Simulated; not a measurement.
# Barriers and T(E) in SiC/AlN/Hf, part 2 of 5

Wanted: barrier heights, local density of states and T(E) for SiC/AlN/Hf. The semiconductor is SiC zinc blende(111), undoped, with its far face capped by hydrogen, and the metal is Hf hcp(0001), with AlN zinc blende(111) between them (whole bilayers). After relaxation the nearest pair at the metal is Hf–Al at 3.23 Å, at a slant. The common net has a side of 3.104 Å, which strains the semiconductor by +0.2 %, the layer between by -0.2 % and the metal by -3.0 %, against typed lattice constants near PBE's. The first steps treat the bulk crystals alone.

PBE DFT, plane waves, PAW files (the session's first sound run).

So far: The structure; Layer spacing of the electrode, 6 atoms, electrode SiC zinc blende(111).

## (3) The strained electrode, 2 atoms, electrode Hf hcp(0001)

System of this step: Hf. Symmetry: P6_3/mmc, No. 194, hexagonal system. The conventional cell has a = 3.104 Å, b = 3.104 Å, c = 5.156 Å, α = 90.00°, β = 90.00°, γ = 120.00°. Hf has 12 Hf at 3.10 to 3.14 Å nearest.

The electrode is held to the junction's net and relaxed along the normal; its spacing is used for the ideal lead layers.

Contents of input.yaml:

```yaml
crystal:
  lattice:
    - [3.104, 0.0, 0.0]
    - [-1.552, 2.6881428533, 0.0]
    - [0.0, 0.0, 5.15605]
  atoms:
    - { symbol: Hf, position: [0.0, 0.0, 0.0] }
    - { symbol: Hf, position: [0.3333333333, 0.6666666667, 0.5] }
kpoints:
  mp_grid: { grid: [12, 12, 6] }
scf:
  occupations: { method: fermi_dirac, width: 0.1 }
  max_iter: 150
hamiltonian:
  xc: pbe
relax:
  f_tol: 0.01
  max_steps: 40
  cell: { fix: [a, b, angles] }
```

Started as:

```console
$ dft run input.yaml --threads 4 --pin off --max-ram 16384MiB --backend cpu --events-out ev --progress --plain --runs-dir out
```

Numbers of over 12 decimals in the logs are rounded to 6 here.

Output:

```text
[...]
Crystal: 2 atoms, lattice volume = 43.022 Å³
Basis set: ecut = 420 eV, 833 PW (Γ), exchange–correlation on 48×48×72 points (8 copies of the dense FFT grid, shifted against one another)
Bands: 32, of which v1, the nominal top of the filled ones, is band 26 counted from 1 (25 counted from 0)
Symmetry: 24 space group operations
[...]
k-points: 76 of 864
[...]
SCF iter   1: F=—  HF=-31442.690654 eV  |F-HF|=—  |Δ(HF+E_count)|=         —  Δρ=3.04e-3  dr2=1.90e-3  ethr=1.77e-3  ⟨swp⟩=4.4  Hψ=8008  notcnv=0
[...]
SCF iter   6: F=-31442.690929 eV  HF=-31442.690929 eV  |F-HF|=5.13e-10  |Δ(HF+E_count)|=   3.34e-7  Δρ=1.34e-5  dr2=4.12e-8  ethr=1.92e-10  ⟨swp⟩=5.0  Hψ=9811  notcnv=0
SCF 1 converged in 6 iterations: F = -31442.690929 eV  dr2 = 4.12e-8
[...]
relax step   1: F+E_penalty+E_count = -31442.69092855 eV  Δ(F+E_penalty+E_count) = +0.000e0 eV  max|allowed force component| = 2.961e-16 eV/Å  Δτ_max = 0.0000 Å  P = +5.392 GPa  Ω = 43.022 Å³  fix = [a, b, alpha, beta, gamma]  reactions: a +7.440, b +7.440 GPa  (6 SCF iters, dr2 threshold 1.00e-7 eV, accepted)
Crystal: 2 atoms, lattice volume = 43.540 Å³
Basis set: ecut = 420 eV, 869 PW (Γ), exchange–correlation on 48×48×72 points (8 copies of the dense FFT grid, shifted against one another)
[...]
SCF iter   5: F=-31442.691074 eV  HF=-31442.691074 eV  |F-HF|=1.42e-9  |Δ(HF+E_count)|=   3.32e-7  Δρ=8.95e-6  dr2=2.39e-8  ethr=3.85e-10  ⟨swp⟩=4.5  Hψ=9063  notcnv=0
SCF 2 converged in 5 iterations: F = -31442.691074 eV  dr2 = 2.39e-8
relax step   2: F+E_penalty+E_count = -31442.69107424 eV  Δ(F+E_penalty+E_count) = -1.457e-4 eV  max|allowed force component| = 2.822e-16 eV/Å  Δτ_max = 0.0000 Å  P = +3.954 GPa  Ω = 43.540 Å³  energy of the carried Pulay correction = -1.535e-4 eV  fix = [a, b, alpha, beta, gamma]  reactions: a +6.470, b +6.470 GPa  (5 SCF iters, dr2 threshold 2.00e-7 eV, accepted)
Crystal: 2 atoms, lattice volume = 43.305 Å³
[...]
SCF iter   4: F=-31442.691958 eV  HF=-31442.691958 eV  |F-HF|=1.03e-7  |Δ(HF+E_count)|=   1.50e-6  Δρ=2.77e-5  dr2=1.82e-7  ethr=3.85e-10  ⟨swp⟩=3.3  Hψ=11240  notcnv=0
SCF 3 converged in 4 iterations: F = -31442.691958 eV  dr2 = 1.82e-7
relax step   3: F+E_penalty+E_count = -31442.69195752 eV  Δ(F+E_penalty+E_count) = -8.833e-4 eV  max|allowed force component| = 2.822e-16 eV/Å  Δτ_max = 0.0000 Å  P = +4.595 GPa  Ω = 43.305 Å³  energy of the carried Pulay correction = -8.408e-5 eV  fix = [a, b, alpha, beta, gamma]  reactions: a +6.905, b +6.905 GPa  (4 SCF iters, dr2 threshold 2.00e-7 eV, accepted)
[...]
SCF iter   7: F=-31442.692037 eV  HF=-31442.692037 eV  |F-HF|=7.28e-12  |Δ(HF+E_count)|=  1.09e-11  Δρ=1.49e-8  dr2=8.65e-14  ethr=1.00e-12  ⟨swp⟩=5.5  Hψ=11090  notcnv=0
SCF 4 converged in 7 iterations: F = -31442.692037 eV  dr2 = 8.65e-14
relax step   4: F+E_penalty+E_count = -31442.69203687 eV  Δ(F+E_penalty+E_count) = -7.934e-5 eV  max|allowed force component| = 2.591e-16 eV/Å  Δτ_max = 0.0000 Å  P = +4.595 GPa  Ω = 43.305 Å³  fix = [a, b, alpha, beta, gamma]  reactions: a +6.905, b +6.905 GPa  stress off target by 2.51e-2 GPa on what of the cell is left free  SCF on the basis re-selected at this cell (its energy is not comparable with the rows above)  (7 SCF iters)
[...]
SCF converged after 7 iterations
Free energy (F): -31442.692037 eV
[...]
Internal energy: -31442.632953 eV  (E = F + TS)
E sigma→0 (E₀):  -31442.662495 eV
Entropy (-TS):   -0.059084 eV (-29.542 meV/atom)
Fermi energy:    20.588499 eV
[...]
--- Stress (GPa, compression-positive) ---
        6.904998       0.000000       0.000000
       -0.000000       6.904998       0.000000
        0.000000       0.000000      -0.025127
  P = ⅓ Tr σ = 4.5950 GPa (45.950 kbar)
--- Relaxed structure (3 steps of the walk, 3 accepted, 1 SCFs on fresh bases) ---
[...]
cell:  # Å, volume = 43.3051 Å³
    - [3.104000, 0, 0.0]
    - [-1.552000, 2.688143, 0.0]
    - [0.0, 0.0, 5.189974]
  atoms:
    - { symbol: Hf, position: [9.251858539620026e-18, -5.0885221963063406e-17, 0.0] }
    - { symbol: Hf, position: [0.333333, 0.666667, 0.5] }
```

Elapsed: 5.2 s, on 4 threads of Arm Neoverse V1, shared host; peak memory 0.4 GiB.

Step by step:

```csv
step,energy less that of the first step (eV),largest force component (eV/Å),pressure (GPa),volume (Å³)
1,0.0000,0.0000,5.39,43.02
2,-0.0001,0.0000,3.95,43.54
3,-0.0010,0.0000,4.59,43.31
4*,-0.0011,0.0000,4.59,43.31
```

Relaxation steps marked * repeat the geometry before them on a plane-wave basis chosen anew for their cell, so energy and pressure can jump there.

The run keeps the 24 symmetry operations that it works with, so distortions that break them were not tested.

```csv
"conventional cell, symmetrised",before,after,change
a (Å),3.104,3.104,-0.0 %
b (Å),3.104,3.104,-0.0 %
c (Å),5.156,5.190,+0.7 %
volume (Å³/atom),21.51,21.65,+0.7 %
```

Final coordinates:

```cif
data_structure
_symmetry_space_group_name_H-M 'P 1'
_symmetry_Int_Tables_number 1
_cell_length_a 3.1040
_cell_length_b 3.1040
_cell_length_c 5.1900
_cell_angle_alpha 90.000
_cell_angle_beta 90.000
_cell_angle_gamma 120.000
_cell_volume 43.31
loop_
_atom_site_label
_atom_site_type_symbol
_atom_site_fract_x
_atom_site_fract_y
_atom_site_fract_z
_atom_site_occupancy
Hf1 Hf 0.00000 0.00000 0.00000 1
Hf2 Hf 0.33333 0.66667 0.50000 1
```

Numbers from this step:

| Item | Value |
| --- | --- |
| free energy | -31442.6920 eV |
| Fermi energy | 20.59 eV |
| pressure | 4.595 GPa |

The cell grew by 0.7 % in volume.

## (4) Relaxation

System of this step: SiC/AlN/Hf. The cell holds 18 atoms: 3 C, 3 Si, 3 N, 3 Al, 5 Hf and 1 H. Cell: a = 3.104 Å, b = 3.104 Å, c = 42.007 Å, α = 90.0°, β = 90.0°, γ = 120.0°. Vacuum lies along c.

The bonds at the contact set its dipole, and with it the barrier heights, so the interface is relaxed first in a short slab. The dipole correction removes the field between the unlike outer faces.

Contents of input.yaml:

```yaml
crystal:
  lattice:
    - [3.104, 0.0, 0.0]
    - [-1.552, 2.6881428533, 0.0]
    - [0.0, 0.0, 42.0065319108]
  atoms:
    - { symbol: C, position: [0.0, 0.0, 0.1904465719] }
    - { symbol: Si, position: [0.33333333, 0.66666667, 0.2054732012] }
    - { symbol: C, position: [0.33333333, 0.66666667, 0.2505530891] }
    - { symbol: Si, position: [0.66666667, 0.33333333, 0.2655797184] }
    - { symbol: C, position: [0.66666667, 0.33333333, 0.3106596063] }
    - { symbol: Si, position: [0.0, 0.0, 0.3256862356] }
    - { symbol: "N", position: [0.0, 0.0, 0.3702031218] }
    - { symbol: Al, position: [0.33333333, 0.66666667, 0.3853465776] }
    - { symbol: "N", position: [0.33333333, 0.66666667, 0.4307769451] }
    - { symbol: Al, position: [0.66666667, 0.33333333, 0.445920401] }
    - { symbol: "N", position: [0.66666667, 0.33333333, 0.4913507685] }
    - { symbol: Al, position: [0.0, 0.0, 0.5064942243] }
    - { symbol: Hf, position: [0.33333333, 0.66666667, 0.5640654163] }
    - { symbol: Hf, position: [0.66666667, 0.33333333, 0.6254374193] }
    - { symbol: Hf, position: [0.33333333, 0.66666667, 0.6868094222] }
    - { symbol: Hf, position: [0.66666667, 0.33333333, 0.7481814252] }
    - { symbol: Hf, position: [0.33333333, 0.66666667, 0.8095534281] }
    - { symbol: H, position: [0.0, 0.0, 0.1642601683] }
kpoints:
  mp_grid: { grid: [8, 8, 1] }
scf:
  occupations: { method: fermi_dirac, width: 0.1 }
  max_iter: 150
hamiltonian:
  xc: pbe
efield:
  axis: 3
  dipole_correction: true
relax:
  f_tol: 0.04
  max_steps: 60
output:
  forces: true
```

Output:

```text
[...]
Crystal: 18 atoms, lattice volume = 350.502 Å³
Basis set: ecut = 420 eV, 6777 PW (Γ), exchange–correlation on 48×48×576 points (8 copies of the dense FFT grid, shifted against one another)
Bands: 108, of which v1, the nominal top of the filled ones, is band 90 counted from 1 (89 counted from 0)
Symmetry: 6 space group operations
[...]
k-points: 10 of 64 (time reversal used)
[...]
SCF iter   1: F=—  HF=-84055.426036 eV  |F-HF|=—  |Δ(HF+E_count)|=         —  Δρ=9.96e-3  dr2=2.89e1  ethr=1.77e-3  p=-0.028 e·Å  D=-1.45e-2 V/Å  ΔV_dip=0.61 eV  dr2_dipole=1.12e1  V_vac-E_F(+/−)=4.49/3.88 eV  ⟨swp⟩=7.4  Hψ=5040  notcnv=0  defer=12
efield: sawtooth ramp at fractional position 0.9369 (placed from the atoms, in the widest stretch of the axis that holds none; the zero of the levels goes with the place), width 0.1000; the density the first Hamiltonian is built on has a dipole p = -0.028 e·Å; the dipole correction subtracts the counter field D = -1.45e-2 V/Å, which shifts the + side's vacuum level by +0.61 eV against the − side's; the planar-averaged density in the ramp window peaks in size at 2.6e-4 e/Å³
[...]
SCF iter   2: F=—  HF=-84056.834873 eV  |F-HF|=—  |Δ(HF+E_count)|=    1.41e0  Δρ=2.06e-2  dr2=1.76e2  ethr=1.77e-3  p=-0.035 e·Å  D=-1.81e-2 V/Å  ΔV_dip=0.76 eV  dr2_dipole=1.31e2  V_vac-E_F(+/−)=4.67/3.92 eV  ⟨swp⟩=7.2  Hψ=2235  notcnv=0  defer=36  recentre
[...]
SCF iter  11: F=-84054.731602 eV  HF=-84054.731626 eV  |F-HF|=2.37e-5  |Δ(HF+E_count)|=   1.47e-6  Δρ=1.49e-5  dr2=1.20e-5  ethr=2.23e-8  p=-0.102 e·Å  D=-5.28e-2 V/Å  ΔV_dip=2.22 eV  dr2_dipole=1.26e-5  V_vac-E_F(+/−)=4.42/2.21 eV  ⟨swp⟩=4.8  Hψ=3526  notcnv=0
WARN: efield: at this solve's end the planar-averaged density reaches 1.21e-4 e/Å³ inside the ramp window [0.9131, 0.0607] (bound 1e-5 e/Å³); the window's nearer edge stands 4.35 Å from this solve's nearest atom along the axis. Its work functions, free energy, forces, stress, dipole, levels and responses can be off, and this figure does not tell by how much. The cell may have no vacuum along `efield.axis`. A short vacuum, a low `basis.ecutwfc` or `basis.ecutrho_ratio` and negative occupations (`scf.occupations.method`) can put density there. See the manual's quickstart, § The vacuum guard
SCF 1 converged in 11 iterations: F = -84054.731602 eV  dr2 = 1.20e-5
[...]
relax step   1: F+E_penalty+E_count = -84054.73160191 eV  Δ(F+E_penalty+E_count) = +0.000e0 eV  max|allowed force component| = 1.555e0 eV/Å  Δτ_max = 0.0000 Å  (11 SCF iters, dr2 threshold 4.00e-5 eV, accepted)
[...]
SCF iter   1: F=—  HF=-84055.149096 eV  |F-HF|=—  |Δ(HF+E_count)|=         —  Δρ=7.66e-3  dr2=1.22e0  ethr=6.70e-4  p=-0.102 e·Å  D=-5.28e-2 V/Å  ΔV_dip=2.22 eV  dr2_dipole=1.03e-2  V_vac-E_F(+/−)=4.45/2.24 eV  ⟨swp⟩=1.1  Hψ=3474  notcnv=0  defer=13
efield: sawtooth ramp at fractional position 0.9369 (handed on by an earlier solve), width 0.1000; the density the first Hamiltonian is built on has a dipole p = -0.102 e·Å; the dipole correction subtracts the counter field D = -5.28e-2 V/Å, which shifts the + side's vacuum level by +2.22 eV against the − side's; the planar-averaged density in the ramp window peaks in size at 1.0e-4 e/Å³
[...]
SCF iter   2: F=—  HF=-84055.130034 eV  |F-HF|=—  |Δ(HF+E_count)|=   1.91e-2  Δρ=6.78e-3  dr2=1.28e0  ethr=6.70e-4  p=-0.131 e·Å  D=-6.77e-2 V/Å  ΔV_dip=2.85 eV  dr2_dipole=8.94e-2  V_vac-E_F(+/−)=4.38/1.54 eV  ⟨swp⟩=4.4  Hψ=2512  notcnv=0  defer=13
[...]
SCF iter   6: F=-84054.999203 eV  HF=-84054.999202 eV  |F-HF|=7.33e-7  |Δ(HF+E_count)|=   5.98e-6  Δρ=9.32e-5  dr2=2.76e-5  ethr=5.59e-8  p=-0.109 e·Å  D=-5.64e-2 V/Å  ΔV_dip=2.37 eV  dr2_dipole=6.34e-6  V_vac-E_F(+/−)=4.41/2.05 eV  ⟨swp⟩=3.6  Hψ=4560  notcnv=0
[...]
SCF 2 converged in 6 iterations: F = -84054.999203 eV  dr2 = 2.76e-5
relax step   2: F+E_penalty+E_count = -84054.99920293 eV  Δ(F+E_penalty+E_count) = -2.676e-1 eV  max|allowed force component| = 8.619e-1 eV/Å  Δτ_max = 0.1949 Å  (6 SCF iters, dr2 threshold 1.00e-4 eV, accepted)
SCF iter   1: F=—  HF=-84055.270919 eV  |F-HF|=—  |Δ(HF+E_count)|=         —  Δρ=1.11e-2  dr2=8.01e0  ethr=3.10e-3  p=-0.109 e·Å  D=-5.64e-2 V/Å  ΔV_dip=2.37 eV  dr2_dipole=1.87e0  V_vac-E_F(+/−)=4.43/2.07 eV  ⟨swp⟩=4.2  Hψ=2800  notcnv=0  defer=5
[...]
SCF iter   7: F=-84055.110697 eV  HF=-84055.110703 eV  |F-HF|=5.88e-6  |Δ(HF+E_count)|=   4.28e-6  Δρ=3.85e-5  dr2=1.37e-5  ethr=2.59e-8  p=-0.113 e·Å  D=-5.85e-2 V/Å  ΔV_dip=2.46 eV  dr2_dipole=3.31e-6  V_vac-E_F(+/−)=4.44/1.98 eV  ⟨swp⟩=5.0  Hψ=4186  notcnv=0
[...]
SCF 3 converged in 7 iterations: F = -84055.110697 eV  dr2 = 1.37e-5
relax step   3: F+E_penalty+E_count = -84055.11069749 eV  Δ(F+E_penalty+E_count) = -1.115e-1 eV  max|allowed force component| = 4.925e-1 eV/Å  Δτ_max = 0.1830 Å  (7 SCF iters, dr2 threshold 4.64e-5 eV, accepted)
[...]
relax step   4: F+E_penalty+E_count = -84055.12233489 eV  Δ(F+E_penalty+E_count) = -1.164e-2 eV  max|allowed force component| = 2.322e-1 eV/Å  Δτ_max = 0.0305 Å  (5 SCF iters, dr2 threshold 7.45e-5 eV, accepted)
[...]
relax step   5: F+E_penalty+E_count = -84055.12600079 eV  Δ(F+E_penalty+E_count) = -3.666e-3 eV  max|allowed force component| = 1.659e-2 eV/Å  Δτ_max = 0.0149 Å  (5 SCF iters, dr2 threshold 1.20e-5 eV, accepted)
[...]
SCF iter   5: F=-84055.126005 eV  HF=-84055.126005 eV  |F-HF|=1.46e-10  |Δ(HF+E_count)|=   5.75e-9  Δρ=1.64e-6  dr2=3.56e-8  ethr=5.59e-11  p=-0.112 e·Å  D=-5.79e-2 V/Å  ΔV_dip=2.43 eV  dr2_dipole=2.56e-9  V_vac-E_F(+/−)=4.42/1.99 eV  ⟨swp⟩=5.1  Hψ=3792  notcnv=0
[...]
SCF 6 converged in 5 iterations: F = -84055.126005 eV  dr2 = 3.56e-8
relax step   6: F+E_penalty+E_count = -84055.12600527 eV  Δ(F+E_penalty+E_count) = -4.482e-6 eV  max|allowed force component| = 1.750e-2 eV/Å  Δτ_max = 0.0000 Å  (5 SCF iters, accepted)
SCF converged after 5 iterations
Free energy (F): -84055.126005 eV
[...]
Internal energy: -84054.951304 eV  (E = F + TS)
E sigma→0 (E₀):  -84055.038655 eV
Entropy (-TS):   -0.174701 eV (-9.706 meV/atom)
Fermi energy:    9.265675 eV
Dipole field:    D = -0.057823 V/Å  (p = -0.112004 e·Å, saw-weighted, corrected)
Work function:   Φ+ = 4.4187 eV (in doubt: plateau slope 1.8e-2 eV/Å)   Φ− = 1.9926 eV
Levels:          The Fermi level and band energies are counted from a zero that moves with the ramp; work functions are not
Vacuum region:   at the solve's end the planar-averaged density reaches 1.63e-4 e/Å³ inside the ramp window [0.9131, 0.0607] (bound 1e-5 e/Å³)
[...]
--- Forces (eV/Å), atoms counted from 1 ---
  atom   1  C      0.00000000    -0.00000000     0.00373944
  atom   2  Si    -0.00000000     0.00000000     0.00158945
  atom   3  C      0.00000000    -0.00000000     0.00328674
  atom   4  Si     0.00000000     0.00000000    -0.01043739
  atom   5  C      0.00000000    -0.00000000     0.00714411
  atom   6  Si     0.00000000     0.00000000    -0.00883978
  atom   7  N      0.00000000    -0.00000000    -0.00028003
  atom   8  Al    -0.00000000     0.00000000     0.00916270
  atom   9  N      0.00000000    -0.00000000     0.00165671
  atom  10  Al     0.00000000     0.00000000     0.00960381
  atom  11  N      0.00000000    -0.00000000    -0.01750632
  atom  12  Al     0.00000000     0.00000000    -0.00370618
  atom  13  Hf     0.00000000    -0.00000000    -0.00092831
  atom  14  Hf     0.00000000     0.00000000     0.00188071
  atom  15  Hf     0.00000000    -0.00000000     0.00011833
  atom  16  Hf     0.00000000     0.00000000     0.00167499
  atom  17  Hf     0.00000000    -0.00000000     0.00201094
  atom  18  H      0.00000000     0.00000000    -0.00028954
  max |Σ_I F_I| component: 1.20e-4 eV/Å
--- Relaxed structure (6 steps of the walk, 6 accepted, 0 SCFs on fresh bases) ---
  F+E_penalty+E_count = -84055.12600527 eV   max|allowed force component| = 1.750e-2 eV/Å
  atoms:
    - { symbol: C, position: [1.4391779952674168e-17, -1.8617938113791636e-17, 0.189946] }
    - { symbol: Si, position: [0.333333, 0.666667, 0.204062] }
    - { symbol: C, position: [0.333333, 0.666667, 0.249257] }
    - { symbol: Si, position: [0.666667, 0.333333, 0.264009] }
    - { symbol: C, position: [0.666667, 0.333333, 0.309473] }
    - { symbol: Si, position: [1.4391779952674165e-17, -1.861793811379164e-17, 0.323647] }
    - { symbol: N, position: [1.4391779952674168e-17, -1.8617938113791636e-17, 0.366528] }
    - { symbol: Al, position: [0.333333, 0.666667, 0.383035] }
    - { symbol: N, position: [0.333333, 0.666667, 0.427269] }
    - { symbol: Al, position: [0.666667, 0.333333, 0.443852] }
    - { symbol: N, position: [0.666667, 0.333333, 0.488237] }
    - { symbol: Al, position: [1.4391779952674168e-17, -1.8617938113791636e-17, 0.505855] }
    - { symbol: Hf, position: [0.333333, 0.666667, 0.569955] }
    - { symbol: Hf, position: [0.666667, 0.333333, 0.629247] }
    - { symbol: Hf, position: [0.333333, 0.666667, 0.691507] }
    - { symbol: Hf, position: [0.666667, 0.333333, 0.754640] }
    - { symbol: Hf, position: [0.333333, 0.666667, 0.812665] }
    - { symbol: H, position: [1.4391779952674168e-17, -1.8617938113791636e-17, 0.163614] }
```

Wall time 58 s (4 threads); peak memory 1.2 GiB; 3.8 min of CPU time.

This run has no spin polarisation although its electron count is odd.

Step by step:

```csv
step,energy less that of the first step (eV),largest force component (eV/Å)
1,0.0000,1.5549
2,-0.2676,0.8619
3,-0.3791,0.4925
4,-0.3907,0.2322
5,-0.3944,0.0166
6,-0.3944,0.0175
```

The run keeps the 6 symmetry operations that it works with, so distortions that break them were not tested.

The atoms that moved most (Å):

```csv
atom,dx,dy,dz,length
Hf16,0.000,0.000,0.271,0.271
Hf13,0.000,0.000,0.247,0.247
Hf15,0.000,0.000,0.197,0.197
Hf14,0.000,0.000,0.160,0.160
N7,0.000,0.000,-0.154,0.154
N9,0.000,0.000,-0.147,0.147
N11,0.000,0.000,-0.131,0.131
Hf17,0.000,0.000,0.131,0.131
```

Final coordinates:

```cif
data_structure
_symmetry_space_group_name_H-M 'P 1'
_symmetry_Int_Tables_number 1
_cell_length_a 3.1040
_cell_length_b 3.1040
_cell_length_c 42.0065
_cell_angle_alpha 90.000
_cell_angle_beta 90.000
_cell_angle_gamma 120.000
_cell_volume 350.50
loop_
_atom_site_label
_atom_site_type_symbol
_atom_site_fract_x
_atom_site_fract_y
_atom_site_fract_z
_atom_site_occupancy
C1 C 0.00000 0.00000 0.18995 1
Si2 Si 0.33333 0.66667 0.20406 1
C3 C 0.33333 0.66667 0.24926 1
Si4 Si 0.66667 0.33333 0.26401 1
C5 C 0.66667 0.33333 0.30947 1
Si6 Si 0.00000 0.00000 0.32365 1
N7 N 0.00000 0.00000 0.36653 1
Al8 Al 0.33333 0.66667 0.38304 1
N9 N 0.33333 0.66667 0.42727 1
Al10 Al 0.66667 0.33333 0.44385 1
N11 N 0.66667 0.33333 0.48824 1
Al12 Al 0.00000 0.00000 0.50585 1
Hf13 Hf 0.33333 0.66667 0.56996 1
Hf14 Hf 0.66667 0.33333 0.62925 1
Hf15 Hf 0.33333 0.66667 0.69151 1
Hf16 Hf 0.66667 0.33333 0.75464 1
Hf17 Hf 0.33333 0.66667 0.81267 1
H18 H 0.00000 0.00000 0.16361 1
```

This step gave:

```
free energy  : -84055.1260 eV
Fermi energy : 9.266 eV
```

The largest force component on a free atom ends at 0.017 eV/Å. At one or more of this run's solves the program warned of density in the dipole ramp over its bound, where dipole, forces and levels can be off.

[end of part 2 of 5]

[Logs are printed without paths, hosts, clocks, repeated set-up lines and the standing remarks that a program may print on its own settings, such as how far it seeks lower states.]

[Hosts, paths, dates, database ids (printed as entryN), source tags and the programs' standing remarks are cut or masked in the printed files.]
